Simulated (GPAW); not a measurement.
**free-standing triangular Fe monolayer, spacing 3.024 A: anisotropy with GPAW**

Wanted: anisotropy for free-standing triangular Fe monolayer, spacing 3.024 A, with the cost of each step.

Main program and level: GPAW 26.7.0; revPBE; plane waves with GPAW's PAW setups, scalar-relativistic.

This is a report of a sequence of runs, with most program output left out.

## Step 1: Starting point

The cell holds 1 atom: 1 Fe. Its edges and angles: a = 3.024 Å, b = 3.024 Å, c = 14.000 Å, α = 90.0°, β = 90.0°, γ = 120.0°. model lattice. Vacuum lies along c.

## Step 2: The magnetic state

All later steps read the density of this run.

The input, order1.py:

```python
import json
import numpy as np
from ase import Atoms
from ase.parallel import paropen, parprint
from gpaw import GPAW

atoms = Atoms(['Fe'],
    cell=[[3.024, 0.0, 0.0],
         [-1.512, 2.618861, 0.0],
         [0.0, 0.0, 14.0]],
    scaled_positions=[[0.0, 0.0, 0.5]],
    pbc=True,
    magmoms=[2.8])
atoms.calc = GPAW(mode={'name': 'pw', 'ecut': 550},
    xc='revPBE',
    kpts={'size': (10, 10, 1), 'gamma': True},
    occupations={'name': 'fermi-dirac', 'width': 0.01},
    convergence={'density': 1e-05, 'energy': 1e-05},
    maxiter=200,
    eigensolver='rmm-diis',
    symmetry={'tolerance': 1e-4},
    txt='order1.txt')
e = atoms.get_potential_energy(force_consistent=True)
res = {'free_energy': e, 'energy_sigma0': atoms.get_potential_energy(), 'fermi_energy': atoms.calc.get_fermi_level()}
res['moments'] = atoms.get_magnetic_moments().tolist()
res['total'] = atoms.get_magnetic_moment()
parprint('site moments (muB):', np.round(res['moments'], 3))
parprint(f"total moment: {res['total']:.3f} muB")
parprint(f'free energy: {e:.6f} eV')
atoms.calc.write('order1.gpw')
with paropen('results.json', 'w') as f:
    json.dump(res, f)
```

The run is started by

```bash
$ OMP_NUM_THREADS=1 python3 order1.py > order1.log
```

It took 17 s on 1 MPI rank of Intel Xeon Platinum 8375C at 2.90GHz (Ice Lake), shared host; peak memory 0.2 GiB.

Numbers from this step:

* magnetization: 3.220 μB
* final state: ferromagnetic
* largest moment: 3.123 μB

After 21 cycles the largest moment stands at 3.12 μB.

## Step 3: Non-self-consistent run

The steps that follow sum over empty states, which the ground-state run does not converge; 9 states a spin are converged here at the frozen density and written with their wave functions.

It starts from the saved density of the lowest of the states tried.

The input, nscf.py:

```python
from gpaw import GPAW

calc = GPAW('order1.gpw').fixed_density(
    kpts={'size': (10, 10, 1), 'gamma': True},
    nbands=13,
    convergence={'bands': 9, 'eigenstates': 1e-9},
    eigensolver='ppcg',
    parallel={'domain': 1},
    txt='nscf.txt')
calc.write('nscf.gpw', mode='all')
```

The run is started by

```bash
$ OMP_NUM_THREADS=1 python3 nscf.py > nscf.log
```

It took 17 s on 1 MPI rank; peak memory 0.22 GiB.

## Step 4: Magnetocrystalline anisotropy

Spin–orbit coupling is added in the basis of the saved states for each direction of the moments. The change in the band energy is the anisotropy energy, with no new self-consistent run.

The input, anisotropy.py:

```python
import json
import numpy as np
from ase.parallel import paropen, parprint
from gpaw import GPAW
from gpaw.spinorbit import soc_eigenstates

calc = GPAW('nscf.gpw')
angles = [[0.0, 0.0], [90.0, 0.0], [90.0, 90.0]]  # theta, phi in degrees
res = {'rows': []}
for scale in [1.0]:
    e0 = None
    for theta, phi in angles:
        soc = soc_eigenstates(calc, n2=9, scale=scale, theta=theta, phi=phi)
        e = soc.calculate_band_energy()
        e0 = e if e0 is None else e0
        orbital = soc.get_orbital_magnetic_moments()
        res['rows'].append([scale, theta, phi, 1000 * (e - e0), orbital.tolist()])
        parprint(f'scale {scale} theta {theta:6.1f} phi {phi:6.1f}  dE = {1000 * (e - e0):9.4f} meV  |L| =', np.round(np.linalg.norm(orbital, axis=1), 4))
with paropen('results.json', 'w') as f:
    json.dump(res, f)
```

The run is started by

```bash
$ OMP_NUM_THREADS=1 python3 anisotropy.py > anisotropy.log
```

Wall time 3 s (1 MPI rank); peak memory 0.15 GiB.

Directions, in the order of the table: the normal; the first cell vector; the in-plane normal to it.

Theta from the Cartesian z axis, phi from x; spin up lies along the direction. Anisotropy, by row:

| spin-orbit scale | theta (degrees) | phi (degrees) | band energy less the first direction's (meV a cell) | orbital moment of atom 1 along the direction (μB) | sum of orbital moments along the direction (μB a cell) |
| --- | --- | --- | --- | --- | --- |
| 1 | 0 | 0 | 0 | 0.1413 | 0.1413 |
| 1 | 90 | 0 | 0.647 | 0.1139 | 0.1139 |
| 1 | 90 | 90 | 0.6471 | 0.1139 | 0.1139 |

## Step 5: Results

* state: ferromagnetic
* largest site moment: 3.12 μB
* spread of the directions' energies: 0.647 meV a cell
* easiest direction tried: the normal

About the ferromagnetic state the directions differ by 0.647 meV a cell, with the normal easiest. No opposed order was compared. The anisotropy comes from the force theorem at a frozen potential; it needs a check on a finer mesh, and shape anisotropy is not in it.

[Logs and program files are shortened in this print: banners, set-up blocks, solver, clock and traceback lines can be left out without a mark of their own.]

[Logs are printed without paths, hosts, clocks, repeated set-up lines and the standing remarks that a program may print on its own settings, such as how far it seeks lower states.]

[Hosts, paths, dates, database ids (printed as entryN), source tags and the programs' standing remarks are cut or masked in the printed files.]

[Where a cell is said to come from a database of computed structures, the database is the Materials Project.]
